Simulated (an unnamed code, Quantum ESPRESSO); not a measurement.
# CdO (001), rock salt: biaxial strain and the free axis

A thin film takes the in-plane lattice of its substrate and is free along the normal. How do the free axis and the stress follow the misfit? The strained cell has c along the film normal; unstrained it is a = 3.3192 Å, b = 3.3192 Å, c = 4.6941 Å, α = 90.00°, β = 90.00°, γ = 90.00°, with 4 atoms.

Calculated with Quantum ESPRESSO 7.5, PBEsol, GBRV 1.5 ultrasoft potentials, cutoff 680 eV, Fermi–Dirac smearing 0.02 eV, k-mesh 8×8×6, no spin polarisation, no spin-orbit coupling.

Relaxed positions at 0 %:

```csv
atom,x,y,z
Cd,0.0000,0.0000,0.0000
Cd,0.5000,0.5000,0.5000
O,0.0000,0.0000,0.5000
O,0.5000,0.5000,0.0000
```

| ε∥ (%) | a (Å) | c (Å) | ε⊥ (%) | σ (GPa, tension positive) |
| --- | --- | --- | --- | --- |
| −3 | 3.2197 | 4.8551 | 3.429 | −8.23 |
| −2 | 3.2528 | 4.7982 | 2.218 | −5.06 |
| 0 | 3.3192 | 4.6941 | 0.000 | −0.01 |
| 1 | 3.3524 | 4.6467 | −1.010 | 1.97 |
| 2 | 3.3856 | 4.6024 | −1.955 | 3.69 |
| 3 | 3.4188 | 4.5607 | −2.842 | 5.15 |

**Question.** A film of this kind shows the reflection with d = c/4 at 2θ = 80.978° (Cu Kα1, λ = 1.5406 Å). What are its in-plane strain and stress?

Least squares with y = y0 + y1 ε + y2 ε² (ε in %) gives ε⊥ = 0.001 + (−1.0445) ε + (0.0325) ε² and σ = −0.03 + (2.215) ε + (−0.167) ε² GPa. The linear terms put the ratio of free to applied strain at −1.045 and the biaxial modulus at 222 GPa.

Bragg's law gives c = 4λ/(2 sin θ) = 4.7454 Å, so ε⊥ = 1.093 %. Solving the quadratic for the root near zero gives ε∥ = −1.01 % and σ = −2.45 GPa. The run was made at −1 % and its stress is −2.33 GPa.

For a cubic crystal strained in (001), ε⊥/ε∥ = −R with R = 2C12/C11, the modulus is C11 + C12 − 2C12²/C11 = C11(1 + R/2 − R²/2), so C11 = 227 GPa and C12 = 118 GPa.

The negative ε² term means that the crystal stiffens in compression and softens in tension.

The same fit over all rows at other levels or in other programs gives the strain ratio = −1.043 with PBEsol (unnamed code).

Wall times in the study that this comes from, which may hold more runs than are used here (cell relaxation, PBEsol, CdO), on shared hosts:

| program | atoms | k-mesh | cutoff | hardware | runs | wall time |
| --- | --- | --- | --- | --- | --- | --- |
| unnamed code | 2 | 10×10×10 | 600 eV | 8 threads of Arm Neoverse N1 | 1 | 2.6 s |
| unnamed code | 4 | 8×8×6 | 600 eV | 8 threads of Arm Neoverse N1 | 7 | 5.6 to 13 s each |

[Logs are printed without paths, hosts, clocks, repeated set-up lines and the standing remarks that a program may print on its own settings, such as how far it seeks lower states.]
